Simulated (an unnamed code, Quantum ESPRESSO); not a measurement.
# Charging Cd(0001), 4 layers, one monolayer of H on top sites, part 2 of 5

Wanted: the capacitance of Cd(0001), 4 layers, one monolayer of H on top sites by the effective screening medium.

Quantum ESPRESSO 7.5; plane-wave DFT, PBE, GBRV ultrasoft pseudopotentials; geometry by the unnamed code with PAW datasets.

So far. Step 2 (Relaxation with the unnamed code): The relaxation lowers the energy by 6 meV an atom. Held were the atoms numbered 1 and 2; the forces quoted are those on the free ones.

## Step 3: Self-consistent run: charge -0.0231 e

ESM with bc3 puts vacuum below and a metal electrode at the cell's upper end, z = c/2, which holds the counter charge and sets the zero of potential. tot_charge counts missing electrons, so a negative value adds electrons. The energies and forces that the log prints for charged cells are not used here.

Level of this step: plane-wave DFT, PBE, GBRV ultrasoft pseudopotentials (Quantum ESPRESSO 7.5).

Contents of q0.in:

```
&control
  prefix = 'q0'
  outdir = './out'
  pseudo_dir = './pseudo'
  calculation = 'scf'
  tprnfor = .true.
/
&system
  ibrav = 0
  nat = 5
  ntyp = 2
  ecutwfc = 40
  ecutrho = 200
  occupations = 'smearing'
  smearing = 'mv'
  degauss = 0.02
  assume_isolated = 'esm'
  esm_bc = 'bc3'
  tot_charge = -0.0231
/
&electrons
  conv_thr = 1e-08
  mixing_beta = 0.4
  electron_maxstep = 120
  mixing_mode = 'local-TF'
/
ATOMIC_SPECIES
  Cd  112.4140  cd_pbe_v1.uspp.F.UPF
  H   1.0080  h_pbe_v1.4.uspp.F.UPF
CELL_PARAMETERS angstrom
  2.98000000001292 0.00000000000000 0.00000000000000
  1.49000000000646 2.58075570328881 0.00000000000000
  0.00000000000000 0.00000000000000 26.43042000000000
ATOMIC_POSITIONS crystal
  Cd  0.666666666667 0.666666666667 -0.071533036008
  Cd  0.000000000000 0.000000000000 0.034789148792
  Cd  0.666666666667 0.666666666667 0.143426726504
  Cd  -0.000000000000 0.000000000000 0.243069825668
  H   -0.000000000000 0.000000000000 0.308002982380
K_POINTS automatic
  12 12 1 0 0 0
```

Run with:

```
OMP_NUM_THREADS=1 mpirun -n 4 pw.x -nk 4 -in q0.in > q0.out
```

What it wrote:

```text
Program PWSCF v.7.5 starts
[citation notice left out]

     Parallel version (MPI & OpenMP), running on       4 processor cores
     Number of MPI processes:                 4
     Threads/MPI process:                     1

     MPI processes distributed on     1 nodes
[...]
Current dimensions of program PWSCF are:
     Max number of different atomic species (ntypx) = 10
     Max number of k-points (npk) =  40000
     Max angular momentum in pseudopotentials (lmaxx) =  4
     Message from routine setup:
     using ibrav=0 with symmetry is DISCOURAGED, use correct ibrav instead

     K-points division:     npool     =       4
     Subspace diagonalization in iterative solution of the eigenvalue problem:
     a serial algorithm will be used

     G-vector sticks info
     --------------------
     sticks:   dense  smooth     PW     G-vecs:    dense   smooth      PW
     Sum         433     349    121                65541    46893    8575

     Using Slab Decomposition

     bravais-lattice index     =            0
     lattice parameter (alat)  =       5.6314  a.u.
     unit-cell volume          =    1371.7148 (a.u.)^3
     number of atoms/cell      =            5
     number of atomic types    =            2
     number of electrons       =        49.02
     number of Kohn-Sham states=           29
     kinetic-energy cutoff     =      40.0000  Ry
     charge density cutoff     =     200.0000  Ry
     scf convergence threshold =      1.0E-08
     mixing beta               =       0.4000
     number of iterations used =            8  local-TF  mixing
     Exchange-correlation=  SLA  PW   PBX  PBC
                           (   1   4   3   4   0   0   0)

     Effective Screening Medium Method
     =================================
     Boundary Conditions: Vacuum-Slab-Metal
     total charge in unit cell        =  -0.0231
     grid points for fit at edges     =        4

     celldm(1)=   5.631384  celldm(2)=   0.000000  celldm(3)=   0.000000
     celldm(4)=   0.000000  celldm(5)=   0.000000  celldm(6)=   0.000000

     crystal axes: (cart. coord. in units of alat)
               a(1) = (   1.000000   0.000000   0.000000 )
               a(2) = (   0.500000   0.866025   0.000000 )
               a(3) = (   0.000000   0.000000   8.869268 )

     reciprocal axes: (cart. coord. in units 2 pi/alat)
               b(1) = (  1.000000 -0.577350  0.000000 )
               b(2) = (  0.000000  1.154701  0.000000 )
               b(3) = (  0.000000  0.000000  0.112749 )

     PseudoPot. # 1 for Cd read from file:
     ./pseudo/cd_pbe_v1.uspp.F.UPF
     Pseudo is Ultrasoft + core correction, Zval = 12.0
     Generated by new atomic code, or converted to UPF format
     Using radial grid of  889 points,  6 beta functions with:
                l(1) =   0
                l(2) =   0
                l(3) =   1
                l(4) =   1
                l(5) =   2
                l(6) =   2
     Q(r) pseudized with  6 coefficients,  rinner =    1.000   1.000   1.000
                                                       1.000   1.000

     PseudoPot. # 2 for H  read from file:
     ./pseudo/h_pbe_v1.4.uspp.F.UPF
     Pseudo is Ultrasoft, Zval =  1.0
     Generated by new atomic code, or converted to UPF format
     Using radial grid of  615 points,  2 beta functions with:
                l(1) =   0
                l(2) =   0
     Q(r) pseudized with  8 coefficients,  rinner =    0.700

     atomic species   valence    mass     pseudopotential
     Cd               12.00   112.41400     Cd( 1.00)
     H                 1.00     1.00800     H ( 1.00)

      6 Sym. Ops. (no inversion) found

   Cartesian axes

     site n.     atom                  positions (alat units)
         1        Cd     tau(   1) = (   1.0000000   0.5773503  -0.6344457  )
         2        Cd     tau(   2) = (   0.0000000   0.0000000   0.3085543  )
         3        Cd     tau(   3) = (   1.0000000   0.5773503   1.2720901  )
         4        Cd     tau(   4) = (   0.0000000   0.0000000   2.1558515  )
         5        H      tau(   5) = (   0.0000000   0.0000000   2.7317611  )

     number of k points=    19  Marzari-Vanderbilt smearing, width (Ry)=  0.0200
                       cart. coord. in units 2pi/alat
        k(    1) = (   0.0000000   0.0000000   0.0000000), wk =   0.0138889
        k(    2) = (   0.0000000   0.0962250   0.0000000), wk =   0.0833333
        k(    3) = (   0.0000000   0.1924501   0.0000000), wk =   0.0833333
        k(    4) = (   0.0000000   0.2886751   0.0000000), wk =   0.0833333
        k(    5) = (   0.0000000   0.3849002   0.0000000), wk =   0.0833333
        k(    6) = (   0.0000000   0.4811252   0.0000000), wk =   0.0833333
        k(    7) = (   0.0000000  -0.5773503   0.0000000), wk =   0.0416667
        k(    8) = (   0.0833333   0.1443376   0.0000000), wk =   0.0833333
        k(    9) = (   0.0833333   0.2405626   0.0000000), wk =   0.1666667
        k(   10) = (   0.0833333   0.3367877   0.0000000), wk =   0.1666667
[...]
k(   19) = (   0.3333333  -0.5773503   0.0000000), wk =   0.0277778

     Dense  grid:    65541 G-vectors     FFT dimensions: (  25,  25, 225)

     Smooth grid:    46893 G-vectors     FFT dimensions: (  24,  24, 216)

     Check: negative core charge=   -0.000001

     Initial potential from superposition of free atoms

     starting charge      46.9998, renormalised to      49.0231

     negative rho (up, down):  8.925E-02 0.000E+00
     Starting wfcs are   37 randomized atomic wfcs

     Self-consistent Calculation

     iteration #  1     ecut=    40.00 Ry     beta= 0.40
     Davidson diagonalization with overlap
     c_bands:  1 eigenvalues not converged
     c_bands:  1 eigenvalues not converged
     ethr =  1.00E-02,  avg # of iterations =  6.2

     negative rho (up, down):  9.028E-02 0.000E+00

     total energy              =    -459.92325668 Ry
     estimated scf accuracy    <       0.85529864 Ry

     iteration #  2     ecut=    40.00 Ry     beta= 0.40
[...]
negative rho (up, down):  1.125E-01 0.000E+00

[...]
total energy              =    -459.79826274 Ry
     estimated scf accuracy    <       0.51420485 Ry

     iteration #  3     ecut=    40.00 Ry     beta= 0.40
[...]
iteration #  8     ecut=    40.00 Ry     beta= 0.40
[...]
c_bands:  1 eigenvalues not converged
[...]
negative rho (up, down):  1.055E-01 0.000E+00

[...]
total energy              =    -459.91500110 Ry
     estimated scf accuracy    <       0.00422761 Ry

     iteration #  9     ecut=    40.00 Ry     beta= 0.40
[...]
negative rho (up, down):  1.057E-01 0.000E+00

[...]
total energy              =    -459.91468477 Ry
     estimated scf accuracy    <       0.00164900 Ry

     iteration # 10     ecut=    40.00 Ry     beta= 0.40
[...]
negative rho (up, down):  1.081E-01 0.000E+00

[...]
total energy              =    -459.90450247 Ry
     estimated scf accuracy    <       0.00157404 Ry

     iteration # 11     ecut=    40.00 Ry     beta= 0.40
[...]
negative rho (up, down):  1.068E-01 0.000E+00

[...]
total energy              =    -459.91293494 Ry
     estimated scf accuracy    <       0.00291719 Ry

     iteration # 12     ecut=    40.00 Ry     beta= 0.40
[...]
negative rho (up, down):  1.027E-01 0.000E+00

[...]
total energy              =    -459.91748739 Ry
     estimated scf accuracy    <       0.00173088 Ry

     iteration # 13     ecut=    40.00 Ry     beta= 0.40
[...]
negative rho (up, down):  8.965E-02 0.000E+00

[...]
total energy              =    -459.96405124 Ry
     estimated scf accuracy    <       0.00122699 Ry

     iteration # 14     ecut=    40.00 Ry     beta= 0.40
[...]
c_bands:  3 eigenvalues not converged
     c_bands:  3 eigenvalues not converged
     c_bands:  1 eigenvalues not converged
     c_bands:  2 eigenvalues not converged
     c_bands:  3 eigenvalues not converged
[...]
negative rho (up, down):  9.133E-02 0.000E+00

[...]
total energy              =    -459.96157754 Ry
     estimated scf accuracy    <       0.01971751 Ry

[...]
iteration # 32     ecut=    40.00 Ry     beta= 0.40
[...]
negative rho (up, down):  8.859E-02 0.000E+00

[...]
total energy              =    -459.97581948 Ry
     estimated scf accuracy    <       0.00002396 Ry

     iteration # 33     ecut=    40.00 Ry     beta= 0.40
[...]
c_bands:  1 eigenvalues not converged
     c_bands:  1 eigenvalues not converged
[...]
negative rho (up, down):  8.828E-02 0.000E+00

[...]
total energy              =    -459.97687517 Ry
     estimated scf accuracy    <       0.00000848 Ry

     iteration # 34     ecut=    40.00 Ry     beta= 0.40
[...]
negative rho (up, down):  8.824E-02 0.000E+00

[...]
total energy              =    -459.97575927 Ry
     estimated scf accuracy    <       0.00000090 Ry

     iteration # 35     ecut=    40.00 Ry     beta= 0.40
[...]
negative rho (up, down):  8.825E-02 0.000E+00

[...]
total energy              =    -459.97510194 Ry
     estimated scf accuracy    <       0.00000054 Ry

     iteration # 36     ecut=    40.00 Ry     beta= 0.40
[...]
negative rho (up, down):  8.823E-02 0.000E+00

[...]
total energy              =    -459.97491723 Ry
     estimated scf accuracy    <       0.00000019 Ry

     iteration # 37     ecut=    40.00 Ry     beta= 0.40
[...]
negative rho (up, down):  8.821E-02 0.000E+00

[...]
total energy              =    -459.97497101 Ry
     estimated scf accuracy    <       0.00000006 Ry

     iteration # 38     ecut=    40.00 Ry     beta= 0.40
[...]
negative rho (up, down):  8.819E-02 0.000E+00

[...]
total energy              =    -459.97523467 Ry
     estimated scf accuracy    <       0.00000002 Ry

     iteration # 39     ecut=    40.00 Ry     beta= 0.40
[...]
negative rho (up, down):  8.818E-02 0.000E+00

[...]
End of self-consistent calculation

          k = 0.0000 0.0000 0.0000 (  5921 PWs)   bands (ev):

   -13.2302 -13.1244 -12.9591 -12.9292 -12.6485 -12.6485 -12.6014 -12.6014
   -12.4471 -12.4471 -12.3933 -12.3933 -12.0661 -12.0425 -12.0425 -11.9433
   -11.9433 -11.8049 -11.8049 -11.6421 -11.6421 -11.2802  -9.8516  -8.2599
    -6.1186  -3.5339  -1.0686  -0.0529   0.1755

          k = 0.0000 0.0962 0.0000 (  5879 PWs)   bands (ev):

   -13.1605 -13.0548 -12.8928 -12.8754 -12.6715 -12.6272 -12.5862 -12.5396
   -12.4733 -12.4235 -12.3858 -12.3352 -12.1198 -12.0584 -12.0500 -11.9562
   -11.9530 -11.8760 -11.8106 -11.6696 -11.6476 -11.0745  -9.6762  -8.1027
    -5.9069  -3.3803  -0.9202   0.1047   0.3346

          k = 0.0000 0.1925 0.0000 (  5890 PWs)   bands (ev):

   -13.0458 -12.9440 -12.8000 -12.7764 -12.7056 -12.6463 -12.5122 -12.4803
   -12.4129 -12.3681 -12.2594 -12.2219 -12.2136 -12.1937 -12.0760 -12.0726
   -11.9740 -11.9511 -11.8268 -11.6631 -11.3001 -10.5381  -9.1723  -7.6459
    -5.3178  -2.9229  -0.4784   0.5766   0.8170

          k = 0.0000 0.2887 0.0000 (  5876 PWs)   bands (ev):

   -13.1032 -13.0038 -12.8373 -12.8043 -12.6993 -12.6623 -12.5267 -12.4786
   -12.2960 -12.2080 -12.2052 -12.1765 -12.1722 -12.1229 -12.0558 -12.0413
   -11.9471 -11.8765 -11.8456 -11.6839 -10.3879  -9.6435  -8.3444  -6.8955
    -4.4626  -2.1772   0.2317   1.3491   1.5980

          k = 0.0000 0.3849 0.0000 (  5848 PWs)   bands (ev):

   -13.2349 -13.1369 -12.9742 -12.9260 -12.8610 -12.7674 -12.5594 -12.4890
   -12.2574 -12.2166 -12.1336 -12.1104 -12.0032 -11.9918 -11.9163 -11.8738
   -11.8313 -11.7073 -11.6920 -11.6244  -9.0521  -8.3559  -7.1785  -5.8401
    -3.5048  -1.2167  -0.0728   0.5715   1.1315

          k = 0.0000 0.4811 0.0000 (  5862 PWs)   bands (ev):

   -13.3395 -13.2419 -13.0831 -13.0357 -12.9774 -12.8821 -12.6388 -12.5250
   -12.2980 -12.1709 -12.1351 -12.0210 -11.9079 -11.8662 -11.8495 -11.7456
   -11.6703 -11.6426 -11.4941 -11.4298  -7.3449  -6.7097  -5.7588  -4.6024
    -3.1707  -2.2999  -1.7395  -0.7805   0.1066

[...]
the Fermi energy is    -3.2613 ev

!    total energy              =    -459.97550286 Ry
     estimated scf accuracy    <          7.8E-09 Ry
     smearing contrib. (-TS)   =      -0.00039024 Ry
     internal energy E=F+TS    =    -459.97511262 Ry

     The total energy is F=E-TS. E is the sum of the following terms:
     one-electron contribution =  -37156.15915647 Ry
     hartree contribution      =   18600.88704038 Ry
     xc contribution           =    -158.14780273 Ry
     ewald contribution        =   18253.44480620 Ry

     convergence has been achieved in  39 iterations

     negative rho (up, down):  8.818E-02 0.000E+00

     Forces acting on atoms (cartesian axes, Ry/au):

     atom    1 type  1   force =     0.00000000    0.00000000   -0.00475130
     atom    2 type  1   force =     0.00000000    0.00000000    0.00411111
     atom    3 type  1   force =     0.00000000    0.00000000    0.00000937
     atom    4 type  1   force =     0.00000000    0.00000000   -0.00193865
     atom    5 type  2   force =     0.00000000    0.00000000    0.00264464

     Total force =     0.007087     Total SCF correction =     0.000400

[...]
=------------------------------------------------------------------------------=
   JOB DONE.
=------------------------------------------------------------------------------=
[...]
```

This step gave:

| Item | Value |
| --- | --- |
| Fermi energy | -3.261 eV |
| vacuum line at the lower end of the cell, over the Fermi level | 3.687 eV |
| slope of the potential above | -0.5429 eV/Å |
| vacuum line at the upper end of the cell, over the Fermi level | 3.262 eV |

Electrostatic potential energy of an electron; zero at the Fermi level. The potential energy, planar mean by z:

```tsv
z (Å)	potential energy, planar mean (eV)
-13.0	3.69
-12.5	3.69
-12.0	3.69
-11.5	3.69
-11.0	3.69
-10.5	3.69
-10.0	3.69
-9.5	3.69
-9.0	3.69
-8.5	3.69
-8.0	3.69
-7.5	3.69
-7.0	3.69
-6.5	3.69
-6.0	3.68
-5.5	3.68
-5.0	3.66
-4.5	3.61
-4.0	3.43
-3.5	2.82
-3.0	0.610
-2.5	-7.14
-2.0	-13.8
-1.5	-10.9
-1.0	-2.37
-0.5	1.03
0.0	-1.87
0.5	-10.5
1.0	-14.0
1.5	-7.95
2.0	-0.0312
2.5	1.10
3.0	-4.02
3.5	-12.4
4.0	-13.3
4.5	-5.49
5.0	0.404
5.5	-1.95
6.0	-10.5
6.5	-13.9
7.0	-7.41
7.5	1.30
8.0	2.28
8.5	3.81
9.0	5.09
9.5	5.17
10.0	4.98
10.5	4.73
11.0	4.46
11.5	4.19
12.0	3.92
12.5	3.65
13.0	3.38
```

The run needed 39 iterations to bring the estimated error under 1e-08 Ry.

Inside the slab this potential holds the local part of the pseudopotentials, which can be repulsive at the nuclei; only its value in the vacuum has a meaning of its own.

Gauss's law asks for a slope of 180.95 q/A = -0.544 eV/Å in the gap; the run gives -0.543.

## Step 4: Ground state: charge -0.0115 e

The charge is stepped; where the run before has converged, its density is the start.

q1.in, as its differences from the input of step 3:

```diff
@@ -1,3 +1,3 @@
 &control
-  prefix = 'q0'
+  prefix = 'q1'
   outdir = './out'
@@ -18,3 +18,3 @@
   esm_bc = 'bc3'
-  tot_charge = -0.0231
+  tot_charge = -0.0115
 /
@@ -25,2 +25,3 @@
   mixing_mode = 'local-TF'
+  startingpot = 'file'
 /
```

Run with:

```
cp -r out/q0.save out/q1.save
OMP_NUM_THREADS=1 mpirun -n 4 pw.x -nk 4 -in q1.in > q1.out
```

What it wrote:

```text
[banner, memory and clock lines left out]
Program PWSCF v.7.5 starts
[...]
Message from routine setup:
[...]
number of electrons       =        49.01
     number of Kohn-Sham states=           29
     kinetic-energy cutoff     =      40.0000  Ry
     charge density cutoff     =     200.0000  Ry
[...]
number of k points=    19  Marzari-Vanderbilt smearing, width (Ry)=  0.0200
[...]
Dense  grid:    65541 G-vectors     FFT dimensions: (  25,  25, 225)
[...]
The initial density is read from file :
[...]
negative rho (up, down):  8.816E-02 0.000E+00
     Starting wfcs are   37 randomized atomic wfcs
[...]
negative rho (up, down):  8.841E-02 0.000E+00
[...]
estimated scf accuracy    <       0.26841371 Ry
[...]
negative rho (up, down):  8.919E-02 0.000E+00
[...]
estimated scf accuracy    <       0.12606482 Ry
[...]
negative rho (up, down):  8.840E-02 0.000E+00
[...]
estimated scf accuracy    <       0.00356787 Ry
[...]
negative rho (up, down):  8.770E-02 0.000E+00
[...]
estimated scf accuracy    <       0.00579644 Ry
[...]
negative rho (up, down):  8.765E-02 0.000E+00
[...]
estimated scf accuracy    <       0.00097125 Ry
[...]
negative rho (up, down):  8.791E-02 0.000E+00
[...]
estimated scf accuracy    <       0.00040680 Ry
[...]
negative rho (up, down):  8.804E-02 0.000E+00
[...]
estimated scf accuracy    <       0.00011412 Ry
[...]
negative rho (up, down):  8.810E-02 0.000E+00
[...]
estimated scf accuracy    <       0.00014125 Ry
[...]
negative rho (up, down):  8.814E-02 0.000E+00
[...]
estimated scf accuracy    <       0.00006147 Ry
[...]
negative rho (up, down):  8.804E-02 0.000E+00
[...]
estimated scf accuracy    <       0.00008981 Ry
[...]
negative rho (up, down):  8.790E-02 0.000E+00
[...]
estimated scf accuracy    <       0.00002158 Ry
[...]
negative rho (up, down):  8.799E-02 0.000E+00
[...]
estimated scf accuracy    <       0.00001515 Ry
[...]
negative rho (up, down):  8.801E-02 0.000E+00
[...]
estimated scf accuracy    <       0.00000666 Ry
[...]
negative rho (up, down):  8.802E-02 0.000E+00
[...]
estimated scf accuracy    <       0.00000497 Ry
[...]
negative rho (up, down):  8.808E-02 0.000E+00
[...]
estimated scf accuracy    <       0.00000276 Ry
[...]
negative rho (up, down):  8.817E-02 0.000E+00
[...]
estimated scf accuracy    <       0.00000117 Ry
[...]
negative rho (up, down):  8.817E-02 0.000E+00
[...]
estimated scf accuracy    <       0.00000026 Ry
[...]
negative rho (up, down):  8.817E-02 0.000E+00
[...]
estimated scf accuracy    <       0.00000004 Ry
[...]
negative rho (up, down):  8.819E-02 0.000E+00
[...]
estimated scf accuracy    <       0.00000002 Ry
[...]
negative rho (up, down):  8.819E-02 0.000E+00
[...]
the Fermi energy is    -4.5154 ev
!    total energy              =    -459.97210935 Ry
     estimated scf accuracy    <          4.7E-09 Ry
     smearing contrib. (-TS)   =      -0.00030931 Ry
     internal energy E=F+TS    =    -459.97180004 Ry
[...]
one-electron contribution =  -37151.67099409 Ry
     hartree contribution      =   18596.39552643 Ry
     xc contribution           =    -158.14113857 Ry
     ewald contribution        =   18253.44480620 Ry
     convergence has been achieved in  20 iterations
     negative rho (up, down):  8.819E-02 0.000E+00
[...]
Total force =     0.006749     Total SCF correction =     0.000407
[...]
```

Read from the output:

```
Fermi energy                                                   : -4.515 eV
vacuum line at the lower end of the cell, over the Fermi level : 3.688 eV
slope of the potential above                                   : -0.2703 eV/Å
vacuum line at the upper end of the cell, over the Fermi level : 4.516 eV
```

The electrode's potential over the Fermi level goes from 3.262 to 4.516 eV, the far face's from 3.687 to 3.688 eV.

[end of part 2 of 5]

[Logs are printed without paths, hosts, clocks, repeated set-up lines and the standing remarks that a program may print on its own settings, such as how far it seeks lower states.]

[Hosts, paths, dates, database ids (printed as entryN), source tags and the programs' standing remarks are cut or masked in the printed files.]

[Maps of the electrostatic potential energy from the unnamed code leave out the sawtooth potential of an applied field or a dipole correction, so their vacuum need not be flat; planar profiles and work functions include it.]
